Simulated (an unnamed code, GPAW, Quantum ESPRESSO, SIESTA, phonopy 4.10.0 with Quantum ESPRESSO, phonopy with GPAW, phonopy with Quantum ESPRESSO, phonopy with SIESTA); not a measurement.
## ScC3 (Pm-3m): frozen phonons in the unit cell

Is this structure of ScC3 (Pm-3m) stable at the zone centre, and do the programs agree?

Method: DFT PBE, plane waves, GBRV ultrasoft pseudopotentials (first level), in Quantum ESPRESSO 7.5.

The structure was built from a prototype and need not be the compound's stable phase.

## Step 1: The structure

It takes space group Pm-3m (No. 221, cubic). Conventional cell: a = 3.868 Å, b = 3.868 Å, c = 3.868 Å, α = 90.00°, β = 90.00°, γ = 90.00°. Sc has 12 C at 2.74 Å nearest. C has 4 Sc at 2.74 Å and 8 C at 2.74 Å nearest. Farther neighbours are not listed.

## Step 2: A first look

A cheap run with smearing and empty bands tells whether the crystal has a gap, which sets the smearing width and the k meshes later on.

This step: DFT PBE, scalar-relativistic, plane waves, PAW; PAW set soft_1 (unnamed code).

File input.yaml:

```yaml
crystal:
  lattice:
    - [3.86801, 0.0, 0.0]
    - [0.0, 3.86801, 0.0]
    - [0.0, 0.0, 3.86801]
  atoms:
    - { symbol: Sc, position: [0.0, 0.0, 0.0] }
    - { symbol: C, position: [0.0, 0.5, 0.5] }
    - { symbol: C, position: [0.5, 0.0, 0.5] }
    - { symbol: C, position: [0.5, 0.5, 0.0] }
kpoints:
  mp_grid: { grid: [6, 6, 6] }
hamiltonian:
  xc: pbe
  pseudopotentials: { kind: paw, paw: { folder: soft_1 } }
scf:
  occupations: { method: gaussian, width: 0.1 }
output:
  forces: true
  stress: true
  eigenvalues: true
```

Launch:

```bash
$ dft run input.yaml --threads 4 --pin off --max-ram 9216MiB --backend cpu --events-out ev --progress --plain --runs-dir out
```

Numbers of over 12 decimals in the logs are rounded to 6 here.

The log of the run:

```text
Engine: dft, aarch64-unknown-linux-gnu
Pseudopotentials: kind: paw
Pseudopotential: Sc, paw, valence charge 11, recommended cutoff 420 eV (normal), soft_1/Sc.paw
Pseudopotential: C, paw, valence charge 4, recommended cutoff 420 eV (normal), soft_1/C.paw
Functional definition: PBE
  parameter kappa = 0.804
  parameter beta = 0.066725
  exchange = pbe_x(kappa = kappa, mu = beta*pi^2/3)
  correlation = pbe_c(beta = beta)
Crystal: 4 atoms, lattice volume = 57.871 Å³
Basis set: ecut = 420 eV, 1141 PW (Γ), exchange–correlation on 54×54×54 points (8 copies of the dense FFT grid, shifted against one another)
Bands: 16, of which v1, the nominal top of the filled ones, is band 12 counted from 1 (11 counted from 0)
Symmetry: 48 space group operations
Space group: Pm-3m (ITA 221), of the structure as read, at distance tolerance 3.9e-5 Å
k-points: 20 of 216
[...]
E_smearing   = -0.014732  (= −TS)
  E_closure    = -0.000000  (closes the sum)
  Σ components = -2877.953312   (vs F -2877.953312, Δ=0.00e0)
--- Forces (eV/Å), atoms counted from 1 ---
  atom   1  Sc    -0.00000000     0.00000000     0.00000000
  atom   2  C      0.00000000    -0.00000000     0.00000000
  atom   3  C      0.00000000    -0.00000000     0.00000000
  atom   4  C      0.00000000     0.00000000     0.00000000
  max |Σ_I F_I| component: 4.05e-30 eV/Å
--- Stress (GPa, compression-positive) ---
      -30.583152      -0.000000      -0.000000
       -0.000000     -30.583152       0.000000
        0.000000       0.000000     -30.583152
  P = ⅓ Tr σ = -30.5832 GPa (-305.832 kbar)
--- Band table (eV; the first three rows and the last of 20) ---
  k-point 0: bands = [... 8 lower, 3.7331, 3.7331, 7.2566, 7.2566, 7.2566, 8.2601, 8.2601, 8.4895]
  k-point 1: bands = [... 8 lower, 3.7981, 4.1059, 6.2296, 6.7314, 6.7314, 8.3560, 8.5121, 8.8632]
  k-point 2: bands = [... 8 lower, 3.9306, 4.9380, 5.1549, 6.2018, 6.2018, 7.7658, 8.5197, 8.5197]
  k-point 19: bands = [... 8 lower, 3.0461, 3.0461, 3.0461, 9.0923, 9.0923, 9.1925, 9.1925, 9.1925]
[key lines of the parts left out:]
SCF converged after 7 iterations
Free energy (F): -2877.953312 eV
Fermi energy:    6.149312 eV
```

The job ended after 0.37 s (4 threads of Arm Neoverse V2, shared host; peak memory 0.31 GiB; 1.1 s of CPU time).

Worked out from the results:

```yaml
pressure: -30.58 GPa
volume_per_atom: 14.47 Å³
gap_on_the_k_mesh: 0 eV
```

No gap opens on this mesh, so smearing is kept; the start stands at -31 GPa.

## Step 3: Relaxing the cell, Quantum ESPRESSO PBE

A level has its own equilibrium cell, which is sought here; levels that aren't relaxed below take the first one's cell. Plane waves with GBRV ultrasoft potentials: the basis doesn't move with the atoms and converges with the cutoff.

This step: DFT PBE, plane waves, GBRV ultrasoft pseudopotentials (Quantum ESPRESSO 7.5).

File relax.py:

```python
import os
import numpy as np
from ase.io import read, write
from ase.calculators.espresso import Espresso, EspressoProfile
from ase.constraints import FixSymmetry
from ase.optimize import BFGS
from ase.filters import FrechetCellFilter

def calculator(label):
    return Espresso(profile=EspressoProfile(command='mpirun -n 4 pw.x -nk 4', pseudo_dir=os.path.abspath('pseudo')), directory=label,
                    pseudopotentials={'Sc': 'Sc.upf', 'C': 'C.upf'}, kpts=(12, 12, 12),
                    input_data=dict(ecutwfc=61.0, ecutrho=366.0, occupations='smearing', smearing='fd', degauss=0.00735, conv_thr=1e-10,
                                    mixing_beta=0.7, electron_maxstep=200, tprnfor=True, tstress=True, disk_io='none'))

atoms = read('POSCAR')
atoms.set_constraint(FixSymmetry(atoms, symprec=1e-3))
atoms.calc = calculator('relax')
opt = BFGS(FrechetCellFilter(atoms), trajectory='relax.traj')
if not opt.run(fmax=0.002, steps=80):
    raise RuntimeError('relaxation not converged')
print('cell', atoms.cell.cellpar().round(4), 'volume per atom', round(atoms.get_volume() / len(atoms), 4))
```

File POSCAR:

```
Sc C 
 1.0000000000000000
     3.8680099999999999    0.0000000000000000    0.0000000000000000
     0.0000000000000000    3.8680099999999999    0.0000000000000000
     0.0000000000000000    0.0000000000000000    3.8680099999999999
 Sc  C  
   1   3
Direct
  0.0000000000000000  0.0000000000000000  0.0000000000000000
  0.0000000000000000  0.5000000000000000  0.5000000000000000
  0.5000000000000000  0.0000000000000000  0.5000000000000000
  0.5000000000000000  0.5000000000000000  0.0000000000000000
```

Launch:

```bash
$ python relax.py
```

The log of the run:

```text
[clock times left out]
Step          Energy          fmax
BFGS:    0    -1741.676070        2.766602
BFGS:    1    -1741.997959        2.668530
BFGS:    2    -1743.415171        2.017629
BFGS:    3    -1744.355743        1.069236
BFGS:    4    -1744.618625        0.255125
BFGS:    5    -1744.631693        0.033390
BFGS:    6    -1744.631876        0.000464
cell [ 3.3247  3.3247  3.3247 90.     90.     90.    ] volume per atom 9.1874
```

Step by step:

```tsv
step	energy less that of the first step (eV)	volume (Å³)
1	0.0000	57.87
2	-0.3219	56.18
3	-1.7391	48.36
4	-2.6797	41.62
5	-2.9426	35.82
6	-2.9556	36.87
7	-2.9558	36.75
```

```tsv
cell as run	before	after	change
a (Å)	3.868	3.325	-14.0 %
b (Å)	3.868	3.325	-14.0 %
c (Å)	3.868	3.325	-14.0 %
volume (Å³/atom)	14.47	9.19	-36.5 %
```

Final coordinates:

```xyz
4
Lattice="3.3247 0.0000 0.0000 0.0000 3.3247 0.0000 0.0000 0.0000 3.3247" Properties=species:S:1:pos:R:3 pbc="T T T"
Sc    0.0000    0.0000    0.0000
C     0.0000    1.6623    1.6623
C     1.6623    0.0000    1.6623
C     1.6623    1.6623    0.0000
```

Worked out from the results:

```yaml
volume_per_atom: 9.187 Å³
```

The cutoff is raised for this step, since the stress converges more slowly than the forces and a low one would shrink the cell.

## Step 4: Forces on displaced atoms, Quantum ESPRESSO PBE (own cell)

At the zone centre all cells move alike, so single atoms of the unit cell are moved, by 0.03 Å along the few directions that symmetry leaves unlike.

File forces.py:

```python
import os
import numpy as np
from ase.io import read, write
from ase.calculators.espresso import Espresso, EspressoProfile
from glob import glob

def calculator(label):
    return Espresso(profile=EspressoProfile(command='mpirun -n 4 pw.x -nk 4', pseudo_dir=os.path.abspath('pseudo')), directory=label,
                    pseudopotentials={'Sc': 'Sc.upf', 'C': 'C.upf'}, kpts=(12, 12, 12),
                    input_data=dict(ecutwfc=45.0, ecutrho=270.0, occupations='smearing', smearing='fd', degauss=0.00735, conv_thr=1e-10,
                                    mixing_beta=0.7, electron_maxstep=200, tprnfor=True, tstress=False, disk_io='none'))

forces = []
for name in sorted(glob('POSCAR-*')):
    atoms = read(name, format='vasp')
    atoms.calc = calculator(name.replace('POSCAR', 'disp'))
    forces.append(atoms.get_forces())
    print(name, 'energy', round(atoms.get_potential_energy(), 6), 'eV  largest force', round(float(abs(forces[-1]).max()), 5), 'eV/A', flush=True)
np.save('forces.npy', np.array(forces))
```

File POSCAR:

```
Sc C 
 1.0000000000000000
     3.3246910999999977    0.0000000000000000    0.0000000000000000
     0.0000000000000000    3.3246910999999977    0.0000000000000000
     0.0000000000000000    0.0000000000000000    3.3246910999999977
 Sc  C  
   1   3
Direct
  0.0000000000000000  0.0000000000000000  0.0000000000000000
  0.0000000000000000  0.5000000000000000  0.5000000000000000
  0.5000000000000000  0.0000000000000000  0.5000000000000000
  0.5000000000000000  0.5000000000000000  0.0000000000000000
```

File displace.py:

```python
import phonopy
from phonopy.interface.calculator import read_crystal_structure, write_supercells_with_displacements

cell, info = read_crystal_structure('POSCAR', interface_mode='vasp')
ph = phonopy.Phonopy(cell, supercell_matrix=[1, 1, 1], primitive_matrix='P')
ph.generate_displacements(distance=0.03)
write_supercells_with_displacements('vasp', ph.supercell, ph.supercells_with_displacements)
ph.save('phonopy_disp.yaml')
print(len(ph.supercells_with_displacements), 'displaced supercells of', len(ph.supercell), 'atoms')
```

Launch:

```bash
$ python displace.py
$ python forces.py
```

The log of the run:

```text
POSCAR-001 energy -1744.620563 eV  largest force 0.38811 eV/A
POSCAR-002 energy -1744.627656 eV  largest force 0.22015 eV/A
```

The largest force components lie between 0.22 and 0.39 eV/Å. The forces are taken at 45 Ry, well under the cutoff of the relaxation, so they carry a larger basis error.

## Step 5: From forces to phonons, Quantum ESPRESSO PBE (own cell)

Forces over shifts give the constants, symmetry fills in the rest, and the drift of the forces is removed so that the acoustic modes vanish at Γ.

File phonons.py:

```python
import numpy as np
import phonopy

ph = phonopy.load('phonopy_disp.yaml', produce_fc=False, is_nac=False)
f = np.load('forces.npy')
ph.forces = f - f.mean(axis=1, keepdims=True)
ph.produce_force_constants()
ph.symmetrize_force_constants()
ph.run_qpoints([[0, 0, 0]])
print('THz', np.round(ph.qpoints.frequencies[0], 3))
ph.set_irreps([0, 0, 0], degeneracy_tolerance=0.05)
ph.show_irreps()
```

Launch:

```bash
$ python phonons.py
```

The log of the run:

```text
THz [-16.22  -16.22  -16.22    0.      0.      0.     10.714  10.714  10.714
  14.106  14.106  14.106]

-------------------------------
  Irreducible representations
-------------------------------
q-point: [0. 0. 0.]
Point group: m-3m
Point group at q-point: m-3m

Original rotation matrices:

     1         2         3         4         5         6
 --------  --------  --------  --------  --------  --------
  1  0  0  -1  0  0   0 -1  0   0  1  0  -1  0  0   1  0  0
  0  1  0   0 -1  0   1  0  0  -1  0  0   0 -1  0   0  1  0
  0  0  1   0  0 -1   0  0  1   0  0 -1   0  0  1   0  0 -1

     7         8         9        10        11        12
 --------  --------  --------  --------  --------  --------
  0  1  0   0 -1  0   1  0  0  -1  0  0   0 -1  0   0  1  0
 -1  0  0   1  0  0   0 -1  0   0  1  0  -1  0  0   1  0  0
  0  0  1   0  0 -1   0  0 -1   0  0  1   0  0 -1   0  0  1

    13        14        15        16        17        18
 --------  --------  --------  --------  --------  --------
 -1  0  0   1  0  0   0  1  0   0 -1  0   0  0  1   0  0 -1
  0  1  0   0 -1  0   1  0  0  -1  0  0   1  0  0  -1  0  0
  0  0 -1   0  0  1   0  0 -1   0  0  1   0  1  0   0 -1  0

    19        20        21        22        23        24
 --------  --------  --------  --------  --------  --------
  0  0  1   0  0 -1   0  0  1   0  0 -1   0  0  1   0  0 -1
  0 -1  0   0  1  0  -1  0  0   1  0  0   0  1  0   0 -1  0
  1  0  0  -1  0  0   0 -1  0   0  1  0  -1  0  0   1  0  0

    25        26        27        28        29        30
 --------  --------  --------  --------  --------  --------
  0  0 -1   0  0  1   0  0 -1   0  0  1   0  0 -1   0  0  1
  1  0  0  -1  0  0   0 -1  0   0  1  0  -1  0  0   1  0  0
  0 -1  0   0  1  0  -1  0  0   1  0  0   0  1  0   0 -1  0

    31        32        33        34        35        36
 --------  --------  --------  --------  --------  --------
  0  0 -1   0  0  1   0  1  0   0 -1  0   1  0  0  -1  0  0
[...]
37        38        39        40        41        42
 --------  --------  --------  --------  --------  --------
[...]
43        44        45        46        47        48
 --------  --------  --------  --------  --------  --------
[...]
Transformation matrix:

 1.000  0.000  0.000
 0.000  1.000  0.000
 0.000  0.000  1.000

Rotation matrices after transformation matrix:

     E         i        C4        S4       C4^2       sgh
 --------  --------  --------  --------  --------  --------
[...]
C4        S4       C4^2       sgh       C2        sgd
 --------  --------  --------  --------  --------  --------
[...]
C4^2       sgh       C2        sgd       C3        S6
 --------  --------  --------  --------  --------  --------
[...]
C2        sgd       C3        S6        C4        S4
 --------  --------  --------  --------  --------  --------
[...]
C3        S6        C2        sgd       C3        S6
 --------  --------  --------  --------  --------  --------
[...]
C4        S4        C3        S6        C4        S4
 --------  --------  --------  --------  --------  --------
[...]
0  1  0   0 -1  0   0  0  1   0  0 -1   0  0  1   0  0 -1
  1  0  0  -1  0  0   1  0  0  -1  0  0   0 -1  0   0  1  0

    C3        S6        C2        sgd       C3        S6
 --------  --------  --------  --------  --------  --------
  0 -1  0   0  1  0  -1  0  0   1  0  0   0 -1  0   0  1  0
  0  0  1   0  0 -1   0  0  1   0  0 -1   0  0 -1   0  0  1
 -1  0  0   1  0  0   0  1  0   0 -1  0   1  0  0  -1  0  0

    C2        sgd       C3        S6        C4        S4
 --------  --------  --------  --------  --------  --------
 -1  0  0   1  0  0   0  1  0   0 -1  0   1  0  0  -1  0  0
  0  0 -1   0  0  1   0  0 -1   0  0  1   0  0 -1   0  0  1
  0 -1  0   0  1  0  -1  0  0   1  0  0   0  1  0   0 -1  0

Character table:

  1 ( -16.220): T1u
    ( 3,   0.0) ( 3, 180.0) ( 1,   0.0) ( 1, 180.0) ( 1, 180.0) ( 1,   0.0)
    ( 1,   0.0) ( 1, 180.0) ( 1, 180.0) ( 1,   0.0) ( 1, 180.0) ( 1,   0.0)
    ( 1, 180.0) ( 1,   0.0) ( 1, 180.0) ( 1,   0.0) ( 0,   0.0) ( 0,   0.0)
    ( 1, 180.0) ( 1,   0.0) ( 0,   0.0) ( 0,   0.0) ( 1,   0.0) ( 1, 180.0)
    ( 0,   0.0) ( 0,   0.0) ( 1, 180.0) ( 1,   0.0) ( 0,   0.0) ( 0,   0.0)
    ( 1,   0.0) ( 1, 180.0) ( 0,   0.0) ( 0,   0.0) ( 1,   0.0) ( 1, 180.0)
    ( 0,   0.0) ( 0,   0.0) ( 1, 180.0) ( 1,   0.0) ( 0,   0.0) ( 0,   0.0)
    ( 1, 180.0) ( 1,   0.0) ( 0,   0.0) ( 0,   0.0) ( 1,   0.0) ( 1, 180.0)

  4 (   0.000): T1u
    ( 3,   0.0) ( 3, 180.0) ( 1,   0.0) ( 1, 180.0) ( 1, 180.0) ( 1,   0.0)
    ( 1,   0.0) ( 1, 180.0) ( 1, 180.0) ( 1,   0.0) ( 1, 180.0) ( 1,   0.0)
    ( 1, 180.0) ( 1,   0.0) ( 1, 180.0) ( 1,   0.0) ( 0,   0.0) ( 0,   0.0)
    ( 1, 180.0) ( 1,   0.0) ( 0,   0.0) ( 0,   0.0) ( 1,   0.0) ( 1, 180.0)
    ( 0,   0.0) ( 0,   0.0) ( 1, 180.0) ( 1,   0.0) ( 0,   0.0) ( 0,   0.0)
    ( 1,   0.0) ( 1, 180.0) ( 0,   0.0) ( 0,   0.0) ( 1,   0.0) ( 1, 180.0)
    ( 0,   0.0) ( 0,   0.0) ( 1, 180.0) ( 1,   0.0) ( 0,   0.0) ( 0,   0.0)
    ( 1, 180.0) ( 1,   0.0) ( 0,   0.0) ( 0,   0.0) ( 1,   0.0) ( 1, 180.0)

  7 (  10.714): T2u
[...]
10 (  14.106): T1u
    ( 3,   0.0) ( 3, 180.0) ( 1,   0.0) ( 1, 180.0) ( 1, 180.0) ( 1,   0.0)
    ( 1,   0.0) ( 1, 180.0) ( 1, 180.0) ( 1,   0.0) ( 1, 180.0) ( 1,   0.0)
    ( 1, 180.0) ( 1,   0.0) ( 1, 180.0) ( 1,   0.0) ( 0,   0.0) ( 0,   0.0)
    ( 1, 180.0) ( 1,   0.0) ( 0,   0.0) ( 0,   0.0) ( 1,   0.0) ( 1, 180.0)
    ( 0,   0.0) ( 0,   0.0) ( 1, 180.0) ( 1,   0.0) ( 0,   0.0) ( 0,   0.0)
    ( 1,   0.0) ( 1, 180.0) ( 0,   0.0) ( 0,   0.0) ( 1,   0.0) ( 1, 180.0)
    ( 0,   0.0) ( 0,   0.0) ( 1, 180.0) ( 1,   0.0) ( 0,   0.0) ( 0,   0.0)
    ( 1, 180.0) ( 1,   0.0) ( 0,   0.0) ( 0,   0.0) ( 1,   0.0) ( 1, 180.0)
```

Worked out from the results:

```
highest optical zone-centre mode (no LO-TO term) : 470.5 cm⁻¹
lowest optical zone-centre mode                  : -541.0 cm⁻¹
```

No LO-TO term; unit eigenvectors of the mass-weighted matrix. The modes at Γ (shares of kinetic energy by element, %) (negative means imaginary):

```tsv
mode	frequency (cm⁻¹)	symmetry	Sc %	C %
1	-541.0	T1u	4	96
2	-541.0	T1u	4	96
3	-541.0	T1u	4	96
4	0.0	T1u	56	44
5	0.0	T1u	56	44
6	0.0	T1u	56	44
7	357.4	T2u	0	100
8	357.4	T2u	0	100
9	357.4	T2u	0	100
10	470.5	T1u	41	59
11	470.5	T1u	41	59
12	470.5	T1u	41	59
```

Displacements in mode 3 (-541.0 cm⁻¹), the largest set to 1:
```
Sc1  0.00  0.02 -0.11
C2   0.00  0.04 -0.29
C3   0.00 -0.13 -0.29
C4   0.00  0.04  1.00
```

Displacements in mode 10 (470.5 cm⁻¹), the largest set to 1:
```
Sc1 -0.03 -0.04  0.62
C2   0.02  0.06 -1.00
C3   0.05  0.02 -1.00
C4   0.05  0.06 -0.31
```

The lowest optical mode at Γ is imaginary, 541i cm⁻¹.

## Step 6: Relaxing the cell, GPAW PBE

A level has its own equilibrium cell, which is sought here; levels that aren't relaxed below take the first one's cell. Plane waves don't move with the atoms and converge with the cutoff; the PAW setups add fixed atomic parts.

This step: DFT PBE, scalar-relativistic, plane waves, GPAW PAW setups (GPAW 26.7.0).

File relax.py:

```python
import os
import numpy as np
from ase.io import read, write
from gpaw import GPAW, PW, FermiDirac
from ase.constraints import FixSymmetry
from ase.optimize import BFGS
from ase.filters import FrechetCellFilter

def calculator(label):
    return GPAW(mode=PW(850), xc='PBE', kpts={'size': (12, 12, 12), 'gamma': True}, occupations=FermiDirac(0.1),
                convergence={'forces': 1e-4, 'density': 1e-7}, maxiter=200, txt=label + '.txt')

atoms = read('POSCAR')
atoms.set_constraint(FixSymmetry(atoms, symprec=1e-3))
atoms.calc = calculator('relax')
opt = BFGS(FrechetCellFilter(atoms), trajectory='relax.traj')
if not opt.run(fmax=0.002, steps=80):
    raise RuntimeError('relaxation not converged')
print('cell', atoms.cell.cellpar().round(4), 'volume per atom', round(atoms.get_volume() / len(atoms), 4))
```

POSCAR is that of step 4.

Launch:

```bash
$ mpirun -n 4 gpaw python relax.py
```

The log of the run:

```text
[clock times left out]
Step          Energy          fmax
BFGS:    0      -24.703713        0.039246
BFGS:    1      -24.703707        0.035138
BFGS:    2      -24.703656        0.000196
cell [ 3.3202  3.3202  3.3202 90.     90.     90.    ] volume per atom 9.1506
cell [ 3.3202  3.3202  3.3202 90.     90.     90.    ] volume per atom 9.1506
cell [ 3.3202  3.3202  3.3202 90.     90.     90.    ] volume per atom 9.1506
cell [ 3.3202  3.3202  3.3202 90.     90.     90.    ] volume per atom 9.1506
```

Relaxation path:

```tsv
step	energy less that of the first step (eV)	volume (Å³)
1	0.0000	36.75
2	0.0000	36.73
3	0.0001	36.60
```

```tsv
conventional cell, symmetrised	before	after	change
a (Å)	3.325	3.320	-0.1 %
b (Å)	3.325	3.320	-0.1 %
c (Å)	3.325	3.320	-0.1 %
volume (Å³/atom)	9.19	9.15	-0.4 %
```

Final coordinates:

```
Sc C
1.0
     3.32024    0.00000    0.00000
     0.00000    3.32024    0.00000
     0.00000    0.00000    3.32024
Sc C
1 3
Direct
  0.00000 0.00000 0.00000
  0.00000 0.50000 0.50000
  0.50000 0.00000 0.50000
  0.50000 0.50000 0.00000
```

Worked out from the results:

```
volume per atom : 9.151 Å³
```

Its volume is 0.4 % below that of the first level. The cutoff is raised for this step, since the stress converges more slowly than the forces and a low one would shrink the cell.

## Step 7: Displaced cells, GPAW PBE (own cell)

File forces.py:

```python
import os
import numpy as np
from ase.io import read, write
from gpaw import GPAW, PW, FermiDirac
from glob import glob
from ase.parallel import parprint, world

def calculator(label):
    return GPAW(mode=PW(650), xc='PBE', kpts={'size': (12, 12, 12), 'gamma': True}, occupations=FermiDirac(0.1),
                convergence={'forces': 1e-4, 'density': 1e-7}, maxiter=200, txt=label + '.txt')

forces = []
for name in sorted(glob('POSCAR-*')):
    atoms = read(name, format='vasp')
    atoms.calc = calculator(name.replace('POSCAR', 'disp'))
    forces.append(atoms.get_forces())
    parprint(name, 'energy', round(atoms.get_potential_energy(), 6), 'eV  largest force', round(float(abs(forces[-1]).max()), 5), 'eV/A', flush=True)
if world.rank == 0:
    np.save('forces.npy', np.array(forces))
```

File POSCAR:

```
Sc C 
 1.0000000000000000
     3.3202427999999999    0.0000000000000000    0.0000000000000000
     0.0000000000000000    3.3202427999999999    0.0000000000000000
     0.0000000000000000    0.0000000000000000    3.3202427999999999
 Sc  C  
   1   3
Direct
  0.0000000000000000  0.0000000000000000  0.0000000000000000
  0.0000000000000000  0.5000000000000000  0.5000000000000000
  0.5000000000000000  0.0000000000000000  0.5000000000000000
  0.5000000000000000  0.5000000000000000  0.0000000000000000
```

displace.py is that of step 4.

Launch:

```bash
$ python displace.py
$ mpirun -n 4 gpaw python forces.py
```

The log of the run:

```text
POSCAR-001 energy -24.638794 eV  largest force 0.39498 eV/A
POSCAR-002 energy -24.646005 eV  largest force 0.22252 eV/A
```

Numbers from this step:

```
net force left over, by displaced cell : 1.00e-5, 7.00e-5 eV/Å
```

The largest force components lie between 0.22 and 0.39 eV/Å. The forces are taken at 650 eV, well under the cutoff of the relaxation, so they carry a larger basis error.

[end of part 1 of 2]

[Host names and launcher messages were left out of these logs when they were recorded.]

[Logs are printed without paths, hosts, clocks, repeated set-up lines and the standing remarks that a program may print on its own settings, such as how far it seeks lower states.]

[Hosts, paths, dates, database ids (printed as entryN), source tags and the programs' standing remarks are cut or masked in the printed files.]
